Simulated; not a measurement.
# Stack of Cl-GaAs-Cl chair under H-GaAs-H chair, shifted by a third of the diagonal in a perpendicular field

Aim: how the stack of Cl-GaAs-Cl chair under H-GaAs-H chair, shifted by a third of the diagonal screens a field along its normal, and what the field does to its bands. A positive field points along +c.

Calculated with an electronic-structure code; plane-wave DFT, PBE-D3(BJ), built-in PAW, in the first sound run; inputs show where later runs differ.

### Step 1. Starting point

The cell holds 8 atoms: 2 Cl, 2 As, 2 Ga and 2 H. Its edges and angles: a = 3.977 Å, b = 3.977 Å, c = 54.587 Å, α = 90.0°, β = 90.0°, γ = 120.0°. Regions: layer 1: Cl-GaAs-Cl chair, 4 atoms (2 Cl, 1 As and 1 Ga); layer 2: H-GaAs-H chair, 4 atoms (2 H, 1 As and 1 Ga). Vacuum lies along c.

### Step 2. Relaxation

The starting cell is a guess, so the in-plane lattice and the atoms are relaxed first, with the slab cut off from its images along the normal.

input.yaml

```yaml
crystal:
  lattice:
    - [3.9765, 0.0, 0.0]
    - [-1.98825, 3.4437500181, 0.0]
    - [0.0, 0.0, 54.586666664]
  atoms:
    - { symbol: Cl, position: [0.6666666667, 0.3333333333, 0.3920371275] }
    - { symbol: As, position: [0.6666666667, 0.3333333333, 0.4325232047] }
    - { symbol: Ga, position: [0.3333333333, 0.6666666667, 0.4472398632] }
    - { symbol: Cl, position: [0.3333333333, 0.6666666667, 0.4882755252] }
    - { symbol: H, position: [0.0, 0.0, 0.5377381534] }
    - { symbol: As, position: [0.0, 0.0, 0.5652173913] }
    - { symbol: Ga, position: [0.6666666667, 0.3333333333, 0.5799340498] }
    - { symbol: H, position: [0.6666666667, 0.3333333333, 0.6079628725] }
  periodic: [true, true, false]
kpoints:
  mp_grid: { grid: [12, 12, 1] }
hamiltonian:
  xc: pbe
  dispersion: d3bj
scf:
  occupations: { method: fermi_dirac, width: 0.05 }
  convergence: { dr2_threshold: 1.0e-09 }
relax:
  f_tol: 0.004
  max_steps: 90
  cell: {}
output:
  write_potential: true
  write_density: true
  volumetric_format: npy
```

Command:

```
> dft run input.yaml --threads 4 --pin off --max-ram 6144MiB --backend cpu --events-out ev --progress --plain --runs-dir out
```

Numbers of over 12 decimals in the logs are rounded to 6 here.

The log of the run:

```text
Warning: relax.cell: scf.convergence.dr2_threshold = 1e-9 eV is looser than the 1.68542103317e-10 eV advised for a relaxation that steers and ends on the stress (1e-10 eV for each atom of the cell: 8, times the square of relax.cell.stress_2d_tol = 0.05 N/m over 21.8 Å (the atoms' height at the walk's start and 5 Å past either face), 2.295e-2 GPa, over a crystal's default 0.05). What an SCF threshold leaves in a stress goes as its square root, and in the free energy as the threshold itself, and one threshold admits the most on a small cell: [figures from the program's tests cut] Set scf.convergence.dr2_threshold to 1.68542103317e-10 eV or tighter. [rest of the remark cut]
Engine: dft, aarch64-unknown-linux-gnu
Pseudopotentials: kind: paw
Pseudopotential: Cl, paw, valence charge 7, recommended cutoff 420 eV (normal), Cl.paw
Pseudopotential: As, paw, valence charge 15, recommended cutoff 420 eV (normal), As.paw
Pseudopotential: Ga, paw, valence charge 13, recommended cutoff 420 eV (normal), Ga.paw
Pseudopotential: H, paw, valence charge 1, recommended cutoff 420 eV (normal), H.paw
Functional definition: PBE
  parameter kappa = 0.804
  parameter beta = 0.066725
  exchange = pbe_x(kappa = kappa, mu = beta*pi^2/3)
  correlation = pbe_c(beta = beta)
Crystal: 8 atoms, lattice volume = 747.514 Å³
Basis set: ecut = 420 eV, 14775 PW (Γ), exchange–correlation on 54×54×750 points (8 copies of the dense FFT grid, shifted against one another)
Bands: 44, of which v1, the nominal top of the filled ones, is band 36 counted from 1 (35 counted from 0)
Symmetry: 6 space group operations
Space group: P3m1 (ITA 156), of the structure as read, at distance tolerance 9.1e-5 Å
k-points: 19 of 144 (time reversal used)
Non-local potential: Cl, projectors of the file, l = 0: 2, l = 1: 2, l = 2: 2
Non-local potential: As, projectors of the file, l = 0: 2, l = 1: 2, l = 2: 3, l = 3: 1
Non-local potential: Ga, projectors of the file, l = 0: 2, l = 1: 2, l = 2: 3, l = 3: 1
Non-local potential: H, projectors of the file, l = 0: 2, l = 1: 1
PAW form: soft (Blöchl's): semilocal exchange-correlation on the pseudo side does not see the compensation charge
PAW one-centre angular grid: Cl, 110 points (default); XC on 64 Gauss nodes
PAW one-centre angular grid: As, 590 points (default); XC on 64 Gauss nodes
PAW one-centre angular grid: Ga, 590 points (default); XC on 64 Gauss nodes
PAW one-centre angular grid: H, 110 points (default); XC on 64 Gauss nodes
Initial density: superposition of atomic densities (neutral atoms: chi_scale 0, normalization atom), corrected by the library's trained network
Initial wavefunctions: pseudopotential atomic-orbital guess
Functional: x = pbe(κ = 0.804, μ = 0.219515), c = pbe(β = 0.066725)
SCF iter   1: F=—  HF=-19472.642078 eV  |F-HF|=—  |Δ(HF+E_count)|=         —  Δρ=1.22e-3  dr2=2.40e-1  ethr=1.77e-3  ⟨swp⟩=11.4  Hψ=4560  notcnv=0  defer=11
preconditioner: auto → Resta (q_TF=auto, 1.847 Å⁻¹)  ε∞=1.5  [insulator: Δε(μ)=0.989 eV  Ē_g=13.380 eV  σ=0.050 eV  W_gap=1.00  n_scr=62 (ndim 8)  ℏωp=9.8 eV  f_vac=0.746  D(μ)=0.00/eV (n_scr^D=0)  ε∞_Penn≈1.5  vacuum switching on, ρ_ref=1.3e-2 e/Å³]
SCF iter   2: F=—  HF=-19472.738895 eV  |F-HF|=—  |Δ(HF+E_count)|=   9.68e-2  Δρ=4.20e-3  dr2=4.97e0  ethr=3.34e-4  ⟨swp⟩=4.9  Hψ=1539  notcnv=0  defer=45  recentre
preconditioner: auto → LDOS  [metal: Δε(μ)=0.048 eV  Ē_g=13.217 eV  σ=0.050 eV  W_gap=0.23  n_scr=62 (ndim 8)  ℏωp=9.8 eV  f_vac=0.745  D(μ)=2.09/eV (n_scr^D=12)  β→1.0]
SCF iter   3: F=—  HF=-19472.626581 eV  |F-HF|=—  |Δ(HF+E_count)|=   1.12e-1  Δρ=8.94e-4  dr2=1.80e-1  ethr=3.34e-4  ⟨swp⟩=4.1  Hψ=1445  notcnv=0  defer=30
SCF iter   4: F=—  HF=-19472.604366 eV  |F-HF|=—  |Δ(HF+E_count)|=   2.22e-2  Δρ=7.39e-4  dr2=1.30e-1  ethr=2.51e-4  ⟨swp⟩=3.2  Hψ=1190  notcnv=0  defer=38
SCF iter   5: F=—  HF=-19472.584127 eV  |F-HF|=—  |Δ(HF+E_count)|=   2.02e-2  Δρ=3.16e-4  dr2=1.95e-2  ethr=1.81e-4  ⟨swp⟩=3.9  Hψ=1421  notcnv=0  defer=36
SCF iter   6: F=—  HF=-19472.592934 eV  |F-HF|=—  |Δ(HF+E_count)|=   8.81e-3  Δρ=8.95e-4  dr2=2.39e-1  ethr=2.71e-5  ⟨swp⟩=4.4  Hψ=1417  notcnv=0  defer=34  recentre
SCF iter   7: F=—  HF=-19472.583171 eV  |F-HF|=—  |Δ(HF+E_count)|=   9.76e-3  Δρ=2.42e-4  dr2=1.34e-2  ethr=2.71e-5  ⟨swp⟩=4.1  Hψ=1284  notcnv=0  defer=35
SCF iter   8: F=—  HF=-19472.582972 eV  |F-HF|=—  |Δ(HF+E_count)|=   1.98e-4  Δρ=1.91e-4  dr2=1.14e-2  ethr=1.87e-5  ⟨swp⟩=1.4  Hψ=939  notcnv=0  defer=29
SCF iter   9: F=—  HF=-19472.582092 eV  |F-HF|=—  |Δ(HF+E_count)|=   8.81e-4  Δρ=5.34e-5  dr2=7.20e-4  ethr=1.58e-5  ⟨swp⟩=1.8  Hψ=898  notcnv=0  defer=29
SCF iter  10: F=—  HF=-19472.582034 eV  |F-HF|=—  |Δ(HF+E_count)|=   5.78e-5  Δρ=1.89e-5  dr2=9.08e-5  ethr=1.00e-6  ⟨swp⟩=2.0  Hψ=1090  notcnv=0  defer=29
SCF iter  11: F=—  HF=-19472.582026 eV  |F-HF|=—  |Δ(HF+E_count)|=   7.78e-6  Δρ=8.23e-6  dr2=1.46e-5  ethr=1.26e-7  ⟨swp⟩=1.7  Hψ=950  notcnv=0  defer=29
SCF iter  12: F=—  HF=-19472.582021 eV  |F-HF|=—  |Δ(HF+E_count)|=   5.18e-6  Δρ=3.21e-6  dr2=2.79e-6  ethr=2.03e-8  ⟨swp⟩=1.7  Hψ=931  notcnv=0  defer=29
SCF iter  13: F=—  HF=-19472.582011 eV  |F-HF|=—  |Δ(HF+E_count)|=   1.02e-5  Δρ=3.38e-7  dr2=2.24e-9  ethr=3.87e-9  ⟨swp⟩=1.7  Hψ=918  notcnv=0  defer=30
SCF iter  14: F=—  HF=-19472.582011 eV  |F-HF|=—  |Δ(HF+E_count)|=   8.84e-9  Δρ=3.55e-7  dr2=7.39e-9  ethr=1.39e-12  ⟨swp⟩=11.8  Hψ=6431  notcnv=0
SCF iter  15: F=—  HF=-19472.582011 eV  |F-HF|=—  |Δ(HF+E_count)|=  8.37e-11  Δρ=1.12e-7  dr2=2.16e-9  ethr=3.11e-12  ⟨swp⟩=2.2  Hψ=1262  notcnv=0  defer=32
SCF iter  16: F=-19472.582011 eV  HF=-19472.582011 eV  |F-HF|=2.40e-10  |Δ(HF+E_count)|=  1.96e-10  Δρ=4.11e-8  dr2=8.53e-11  ethr=1.39e-12  ⟨swp⟩=8.3  Hψ=4729  notcnv=0
SCF 1 converged in 16 iterations: F = -19472.582011 eV  dr2 = 8.53e-11
  greatest PAW one-centre occupation: 0.999 electrons in one spin orbital (limit 2), on the As atom at site 1 (counted from 0), in its partial waves of l = 2
relax step   1: F+E_penalty+E_count = -19472.58201058 eV  Δ(F+E_penalty+E_count) = +0.000e0 eV  max|allowed force component| = 9.429e-1 eV/Å  Δτ_max = 0.0000 Å  P = +2.985 N/m  Ω = 747.514 Å³  fix = [c, alpha, beta]  reactions: c +0.000 N/m  (16 SCF iters, accepted)
Crystal: 8 atoms, lattice volume = 770.989 Å³
Basis set: ecut = 420 eV, 15087 PW (Γ), exchange–correlation on 54×54×750 points (8 copies of the dense FFT grid, shifted against one another)
Initial density: handed on by an earlier stage of this run
Initial wavefunctions: those handed on with the density
[...]
relax step   7: F+E_penalty+E_count = -19472.75555974 eV  Δ(F+E_penalty+E_count) = -1.891e-5 eV  max|allowed force component| = 7.810e-4 eV/Å  Δτ_max = 0.0011 Å  P = -0.004 N/m  Ω = 789.685 Å³  energy of the carried Pulay correction = -2.615e-3 eV  fix = [c, alpha, beta]  reactions: c -0.000 N/m  (7 SCF iters, accepted)
Basis set: ecut = 420 eV, 15327 PW (Γ), exchange–correlation on 60×60×750 points (8 copies of the dense FFT grid, shifted against one another)
Initial wavefunctions: pseudopotential atomic-orbital guess (no wavefunctions were taken with the density)
iter 1 solved again at ethr=7.59e-7 eV; its pass at ethr=3.10e-3 eV (dr2=5.46e-4 eV) is discarded
SCF iter   1: F=—  HF=-19472.741898 eV  |F-HF|=—  |Δ(HF+E_count)|=         —  Δρ=2.19e-4  dr2=1.16e-5  ethr=7.59e-7  ⟨swp⟩=4.9  Hψ=7523  notcnv=0
preconditioner: auto → LDOS  [metal: Δε(μ)=0.116 eV  Ē_g=13.336 eV  σ=0.050 eV  W_gap=0.50  n_scr=72 (ndim 8)  ℏωp=9.5 eV  f_vac=0.761  D(μ)=0.62/eV (n_scr^D=6)  β→1.0]
SCF iter   2: F=—  HF=-19472.758557 eV  |F-HF|=—  |Δ(HF+E_count)|=   1.67e-2  Δρ=1.86e-5  dr2=7.72e-6  ethr=1.62e-8  ⟨swp⟩=4.5  Hψ=2367  notcnv=0  defer=6
SCF iter   3: F=—  HF=-19472.758470 eV  |F-HF|=—  |Δ(HF+E_count)|=   8.77e-5  Δρ=1.72e-5  dr2=6.08e-6  ethr=1.07e-8  ⟨swp⟩=3.3  Hψ=1908  notcnv=0  defer=9
SCF iter   4: F=—  HF=-19472.758522 eV  |F-HF|=—  |Δ(HF+E_count)|=   5.21e-5  Δρ=5.88e-6  dr2=5.90e-7  ethr=8.44e-9  ⟨swp⟩=2.8  Hψ=1207  notcnv=0  defer=9
SCF iter   5: F=—  HF=-19472.758532 eV  |F-HF|=—  |Δ(HF+E_count)|=   1.02e-5  Δρ=2.52e-6  dr2=1.87e-7  ethr=8.19e-10  ⟨swp⟩=2.8  Hψ=1417  notcnv=0  defer=9
SCF iter   6: F=—  HF=-19472.758534 eV  |F-HF|=—  |Δ(HF+E_count)|=   1.94e-6  Δρ=1.29e-6  dr2=4.83e-8  ethr=2.60e-10  ⟨swp⟩=1.9  Hψ=975  notcnv=0  defer=9
SCF iter   7: F=—  HF=-19472.758535 eV  |F-HF|=—  |Δ(HF+E_count)|=   1.40e-6  Δρ=5.11e-7  dr2=8.87e-9  ethr=6.71e-11  ⟨swp⟩=2.3  Hψ=1182  notcnv=0  defer=9
iter 8 met the thresholds in force, and the SCF goes on: an eigenvalue changes by 1.28 meV, over its tolerance of 1.10 meV (output.eigenvalues, Limitations)
SCF iter   8: F=-19472.758536 eV  HF=-19472.758535 eV  |F-HF|=1.43e-8  |Δ(HF+E_count)|=   3.37e-7  Δρ=1.10e-7  dr2=2.77e-10  ethr=1.39e-12  ⟨swp⟩=18.8  Hψ=7053  notcnv=0
iter 9 met the thresholds in force, and the SCF goes on: an eigenvalue changes by 1.52 meV, over its tolerance of 1.02 meV (output.eigenvalues, Limitations)
SCF iter   9: F=-19472.758536 eV  HF=-19472.758535 eV  |F-HF|=3.93e-8  |Δ(HF+E_count)|=   2.54e-8  Δρ=5.33e-8  dr2=1.37e-11  ethr=1.00e-12  ⟨swp⟩=8.4  Hψ=4596  notcnv=0
Mixer restart at iter 9: flushing history
SCF iter  10: F=-19472.758536 eV  HF=-19472.758536 eV  |F-HF|=1.78e-10  |Δ(HF+E_count)|=   3.94e-8  Δρ=5.60e-8  dr2=4.55e-10  ethr=1.00e-12  ⟨swp⟩=8.1  Hψ=4589  notcnv=0
SCF 8 converged in 10 iterations: F = -19472.758536 eV  dr2 = 4.55e-10
relax step   8: F+E_penalty+E_count = -19472.75853550 eV  Δ(F+E_penalty+E_count) = -2.976e-3 eV  max|allowed force component| = 1.217e-3 eV/Å  Δτ_max = 0.0000 Å  P = +0.013 N/m  Ω = 789.685 Å³  fix = [c, alpha, beta]  reactions: c +0.000 N/m  stress off target by 1.31e-2 N/m on what of the cell is left free  SCF on the basis re-selected at this cell (its energy is not comparable with the rows above)  (10 SCF iters)
basis re-selected at this cell: Δ(F+E_penalty+E_count) = -2.976e-3 eV, ΔP = +0.017 N/m vs the last step (what re-selecting the basis moved, of the pressure what is left beyond the Pulay correction that the steps carried, after the strain that the cell walked since its last selection, with what the two solves' SCF thresholds leave and, on support functions, any second-order correction that the steps lacked; it is no measure of the basis error at this ecutwfc). The dense FFT grid was sized anew with the basis: this SCF ran on 30×30×375 points, the steps before it on 27×27×375, so part of this shift can come from that change (see relax.cell in the input reference). [rest of the remark cut]
WARN: The output density's exchange-correlation potential varies sharply where the density is thin. Do not read a vacuum level from v_tot or v_xc, or from such a field of the output density. On a cell that repeats whose density bears no net charge and no dipole along the vacuum's axis use v_es (v_loc + v_h of the components); under efield.dipole_correction with no amplitude use v_es + v_field, which holds any externa [...]
SCF converged after 10 iterations
an eigenvalue changed by more than its tolerance at an iteration that met the thresholds in force, so the SCF went on 2 times, its first undamped step at iteration 9: the last check found none over its tolerance
Free energy (F): -19472.758536 eV
Harris-Foulkes:  -19472.758536 eV  (|F-HF|=1.78e-10)
Internal energy: -19472.753654 eV  (E = F + TS)
E sigma→0 (E₀):  -19472.756095 eV
Entropy (-TS):   -0.004882 eV (-0.610 meV/atom)
Fermi energy:    -5.217398 eV
--- Per-component energies (eV) ---
  E_band       = -1599.429099
  E_kinetic    = 783.199398
  E_local      = -327967.854183  (includes V_loc(G=0)·N_el)
  E_nonlocal   = -430.268362
  E_hartree    = 163454.271157
  E_xc         = -525.958125
  E_vxc        = -537.762005  (∫ρ·V_xc dr)
  E_paw        = -8968.786727  (= ΣΔE_a)
  E_vpaw       = -355.281979  (= ΣTr[D̂ρ^β])
  E_aug_tail   = -0.002324  (compensation charges beyond the density's cutoff)
  E_ewald      = 154183.831983
  E_disp       = -1.186471  (pairwise vdW)
  E_smearing   = -0.004882  (= −TS)
  E_closure    = 0.000000  (closes the sum)
  Σ components = -19472.758536   (vs F -19472.758536, Δ=0.00e0)
--- Forces (eV/Å), atoms counted from 1 ---
  atom   1  Cl    -0.00000000    -0.00000000     0.00038441
  atom   2  As    -0.00000000     0.00000000    -0.00012547
  atom   3  Ga    -0.00000000    -0.00000000     0.00103596
  atom   4  Cl    -0.00000000    -0.00000000    -0.00076728
  atom   5  H     -0.00000000    -0.00000000     0.00107267
  atom   6  As    -0.00000000     0.00000000    -0.00121692
  atom   7  Ga    -0.00000000    -0.00000000     0.00042886
  atom   8  H     -0.00000000    -0.00000000    -0.00080945
  max |Σ_I F_I| component: 2.80e-6 eV/Å
--- 2D stress c σ (N/m, compression-positive) ---
        0.013104       0.000000      -0.000000
        0.000000       0.013104      -0.000000
       -0.000000      -0.000000       0.000000
  P = ½ c Tr σ = 0.0131 N/m
--- Band table (eV; the first three rows and the last of 19) ---
  k-point 0: bands = [... 32 lower, -6.8357, -6.8357, -5.7877, -5.1863, -5.1863, -4.7803, -3.4748, -2.1494, ... 4 higher]
  k-point 1: bands = [... 32 lower, -7.1512, -6.9144, -5.7882, -5.3025, -5.1500, -4.7181, -2.8827, -2.2482, ... 4 higher]
  k-point 2: bands = [... 32 lower, -7.3918, -7.0979, -6.5524, -5.5839, -4.6147, -4.4174, -2.2314, -2.1518, ... 4 higher]
  k-point 18: bands = [... 32 lower, -8.8515, -8.1295, -7.9434, -6.8961, -3.9258, -2.1566, -0.9751, -0.7638, ... 4 higher]
  the weakly bound empty levels are not read free of the cell's end (no_gap_told)
--- Relaxed structure (7 steps of the walk, 7 accepted, 1 SCFs on fresh bases) ---
  F+E_penalty+E_count = -19472.75853550 eV   max|allowed force component| = 1.217e-3 eV/Å   (the final SCF, on the basis selected at the relaxed cell)
  cell:  # Å, volume = 789.6847 Å³
    - [4.087128, 0, 0]
    - [-2.043564, 3.539557, 0]
    - [0, 0, 54.586666664]
  atoms:
    - { symbol: Cl, position: [0.666667, 0.333333, 0.402095] }
    - { symbol: As, position: [0.666667, 0.333333, 0.442162] }
    - { symbol: Ga, position: [0.333333, 0.666667, 0.455445] }
    - { symbol: Cl, position: [0.333333, 0.666667, 0.495130] }
    - { symbol: H, position: [-3.663855581707194e-17, -1.850371707600889e-17, 0.528874] }
    - { symbol: As, position: [-3.621929275812691e-17, -1.8503717076008887e-17, 0.556629] }
    - { symbol: Ga, position: [0.666667, 0.333333, 0.570998] }
    - { symbol: H, position: [0.666667, 0.333333, 0.599596] }
```

Run time: 2.8 min. Hardware: 4 threads of Arm Neoverse V2, shared host; peak memory 1.4 GiB.

The steps of the relaxation:

```tsv
step	energy less that of the first step (eV)	largest force component (eV/Å)	volume (Å³)
1	0.0000	0.9429	747.51
2	-0.1237	0.3422	770.99
3	-0.1612	0.1588	788.47
4	-0.1715	0.1299	792.55
5	-0.1732	0.0895	790.16
6	-0.1735	0.0063	789.90
7	-0.1735	0.0008	789.68
8*	-0.1765	0.0012	789.68
```

Relaxation steps marked * repeat the geometry before them on a plane-wave basis chosen anew for their cell, so energy and pressure can jump there.

Forces are held to the 6 operations that the run works with; a distortion that breaks them can't arise in this run.

```tsv
cell as run	before	after	change
a (Å)	3.977	4.087	+2.8 %
b (Å)	3.977	4.087	+2.8 %
```

The atoms that moved most (Å, along periodic axes as changes of fractional coordinates times the final cell, across vacuum about the mean position):

```tsv
atom	dx	dy	dz	length
Cl1	0.000	0.000	0.549	0.549
As2	0.000	0.000	0.526	0.526
Ga7	0.000	0.000	-0.488	0.488
H5	0.000	0.000	-0.484	0.484
As6	0.000	0.000	-0.469	0.469
H8	0.000	0.000	-0.457	0.457
Ga3	0.000	0.000	0.448	0.448
Cl4	0.000	0.000	0.374	0.374
```

This step gave:

- energy at zero smearing: -19472.7561 eV

The lattice constant a goes from 3.977 to 4.087 Å.

(Part 1 of 3 ends here.)

[Logs are printed without paths, hosts, clocks, repeated set-up lines and the standing remarks that a program may print on its own settings, such as how far it seeks lower states.]

[Hosts, paths, dates, database ids (printed as entryN), source tags and the programs' standing remarks are cut or masked in the printed files.]

[Maps of the electrostatic potential energy from the program leave out the sawtooth potential of an applied field or a dipole correction, so their vacuum need not be flat; planar profiles and work functions include it.]
